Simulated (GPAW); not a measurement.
# Screening of a field by V2NO2 MXene monolayer, part 2 of 2

Aim: the dipole that a field along the normal induces in V2NO2 MXene monolayer.

GPAW 26.7.0; GPAW, PAW setups; layer in a repeated cell with vacuum, relaxation of atoms and in-plane cell (the session's first sound run).

So far. Step 5 (In a field): The dipole is now -0.0217 e Å, against 5.2e-4 in the run without a field.

## 8. In a field

Contents of run.py:

```python
import json
import numpy as np
from ase import Atoms
from gpaw import GPAW, PW
from gpaw.external import ConstantElectricField

slab = Atoms(
    ['O', 'V', 'N', 'V', 'O'],
    positions=[
        [-0.00000, 1.65969, 8.00000],
        [1.43733, 0.82984, 9.01419],
        [-0.00000, 0.00000, 10.19922],
        [-0.00000, 1.65969, 11.38425],
        [1.43733, 0.82984, 12.39844]],
    cell=[[2.87466, -0.0, 0.0], [-1.43733, 2.48953, 0.0], [0.0, 0.0, 20.3984]],
    pbc=[True, True, False],
    magmoms=[0.0, 2.0, 0.0, 2.0, 0.0])

slab.calc = GPAW(mode=PW(500), xc='PBE', kpts={'size': (12, 12, 1), 'gamma': True},
                 occupations={'name': 'fermi-dirac', 'width': 0.05}, nbands='160%',
                 convergence={'density': 1e-05}, maxiter=200,
                 poissonsolver={'dipolelayer': 'xy'},
                 external=ConstantElectricField(0.1, [0, 0, 1]),
                 symmetry={'tolerance': 1e-3}, txt='slab.txt')
result = {}
energy = slab.get_potential_energy()
fermi = slab.calc.get_fermi_level()
v = slab.calc.get_electrostatic_potential().mean((0, 1)) - fermi
n = slab.calc.get_pseudo_density().mean((0, 1))
L = slab.cell[2, 2]
z = np.arange(len(v)) * L / len(v)
low, high = slab.positions[:, 2].min(), slab.positions[:, 2].max()
below, above = np.interp([low - 5.8, high + 5.8], z, v)
slopes = [np.interp(x, z, np.gradient(v, z)) for x in (low - 5.8, high + 5.8)]
eps = np.array([[slab.calc.get_eigenvalues(k, s) for k in range(len(slab.calc.get_ibz_k_points()))]
                for s in range(slab.calc.get_number_of_spins())]) - fermi
top, bottom = eps[eps < 0].max(), eps[eps > 0].min()
dipole = slab.get_dipole_moment()[2]
print(f'energy {energy:.4f} eV, Fermi level {fermi:.4f} eV, dipole {dipole:.5f} e A')
print(f'potential 5.8 A off the faces, from the Fermi level: lower {below:.4f} eV, upper {above:.4f} eV')
print(f'slope of the potential there: lower {slopes[0]:.5f}, upper {slopes[1]:.5f} eV/A')
print(f'nearest levels on the mesh: {top:.4f} and {bottom:.4f} eV')
print('magnetic moment', round(slab.get_magnetic_moment(), 3))
result.update(energy=energy, fermi=fermi, dipole=dipole, below=below, above=above, slopes=slopes, edges=[top, bottom],
              z=z.tolist(), v=v.tolist(), n=n.tolist(), positions=slab.positions.tolist(),
              forces=slab.get_forces(apply_constraint=False).tolist(), moments=slab.get_magnetic_moments().tolist())
json.dump(result, open('result.json', 'w'))
```

Started as:

```console
$ OMP_NUM_THREADS=1 OPENBLAS_NUM_THREADS=1 python run.py
```

Run time: 21 min. Hardware: 1 thread of Intel Xeon Platinum 8259CL at 2.50GHz (Skylake/Cascade Lake), shared host; peak memory 0.63 GiB.

The electrostatic potential energy of an electron (without an applied field's), less the Fermi level, planar mean oscillates, so the rows of the table below give means over windows of 1.32 Å about each position, cut where the curve ends. Its maxima inside the range that stand out by 2 % of the span (Å: eV): 8.4: -10.2, 9.7: -8.61, 10.7: -8.71, 12.0: -10.6. Its minima: 8.0: -12.9, 9.0: -19.4, 10.2: -16.1, 11.4: -19.6, 12.4: -13.3.

Table of electrostatic potential energy of an electron (without an applied field's), less the Fermi level, planar mean by z; means over each step:

```tsv
z (Å)	electrostatic potential energy of an electron (without an applied field's), less the Fermi level, planar mean (eV)
0.66	6.57
1.98	6.61
3.30	6.60
4.62	6.60
5.94	6.57
7.26	2.31
8.58	-14.4
9.90	-12.2
11.22	-14.6
12.54	-6.02
13.86	5.76
15.18	6.05
16.50	6.05
17.82	6.06
19.14	6.06
```

The dipole is now 0.0217 e Å, against 5.2e-4 in the run without a field.

## 9. Field on

Edit run.py of step 8 so:

```diff
@@ -22,3 +22,3 @@
                  poissonsolver={'dipolelayer': 'xy'},
-                 external=ConstantElectricField(0.1, [0, 0, 1]),
+                 external=ConstantElectricField(0.2, [0, 0, 1]),
                  symmetry={'tolerance': 1e-3}, txt='slab.txt')
```

Wall time 23 min (1 thread); peak memory 0.62 GiB.

The electrostatic potential energy of an electron (without an applied field's), less the Fermi level, planar mean oscillates, so the rows of the table below give means over windows of 1.32 Å about each position, cut where the curve ends. Its maxima inside the range that stand out by 2 % of the span (Å: eV): 0.6: 6.90, 8.4: -10.0, 9.7: -8.56, 10.7: -8.75, 12.0: -10.7. Its minima: 8.0: -12.6, 9.0: -19.2, 10.2: -16.0, 11.4: -19.7, 12.4: -13.5.

Table of electrostatic potential energy of an electron (without an applied field's), less the Fermi level, planar mean by z; means over each step:

```tsv
z (Å)	electrostatic potential energy of an electron (without an applied field's), less the Fermi level, planar mean (eV)
0.66	6.82
1.98	6.90
3.30	6.90
4.62	6.90
5.94	6.86
7.26	2.58
8.58	-14.2
9.90	-12.2
11.22	-14.6
12.54	-6.22
13.86	5.51
15.18	5.80
16.50	5.80
17.82	5.80
19.14	5.81
```

The dipole is now 0.0434 e Å, against 5.2e-4 in the run without a field.

## 10. In a field

Edit run.py of step 9 so:

```diff
@@ -22,3 +22,3 @@
                  poissonsolver={'dipolelayer': 'xy'},
-                 external=ConstantElectricField(0.2, [0, 0, 1]),
+                 external=ConstantElectricField(0.3, [0, 0, 1]),
                  symmetry={'tolerance': 1e-3}, txt='slab.txt')
```

Elapsed: 25 min, on 1 thread; peak memory 0.63 GiB.

The dipole is now 0.0651 e Å, against 5.2e-4 in the run without a field.

## 11. The series

The members are put on one axis.

This step: induced dipole against applied field (GPAW 26.7.0).

The dipole along the normal by field:

```tsv
field (V/Å)	dipole along the normal (e·Å)
-0.200	-0.0434
-0.100	-0.0217
-0.050	-0.0108
0.000	5.2e-4
0.050	0.0109
0.100	0.0217
0.200	0.0434
0.300	0.0651
```

## 12. Summary of results

| Property | Result |
| --- | --- |
| work function, upper and lower face | 6.324 and 6.337 eV |
| dipole along the normal | 5.2e-4 e Å |
| induced dipole per field | 0.217 e Å per V/Å |
| out-of-plane polarisability per area, α/(ε0 A) | 5.48 Å |

The field induces 0.217 e Å per V/Å, a polarisable thickness α/(ε0 A) of 5.48 Å beside 4.40 Å between the outermost nuclei. A perfect conductor would give the distance between its two image planes; a dielectric of thickness t gives t(1 - 1/ε). The induced dipole is linear in the field over this range. The small printed dipole stands for a step of -13 meV from the lower to the upper face, and the probes find -13 meV; values this small are near the numerical noise of both. One magnetic start was tried; another order may lie lower. The layer's cell and atoms come from the relaxation; spin-orbit coupling and temperature are left out.

[Logs are printed without paths, hosts, clocks, repeated set-up lines and the standing remarks that a program may print on its own settings, such as how far it seeks lower states.]

[Hosts, paths, dates, database ids (printed as entryN), source tags and the programs' standing remarks are cut or masked in the printed files.]
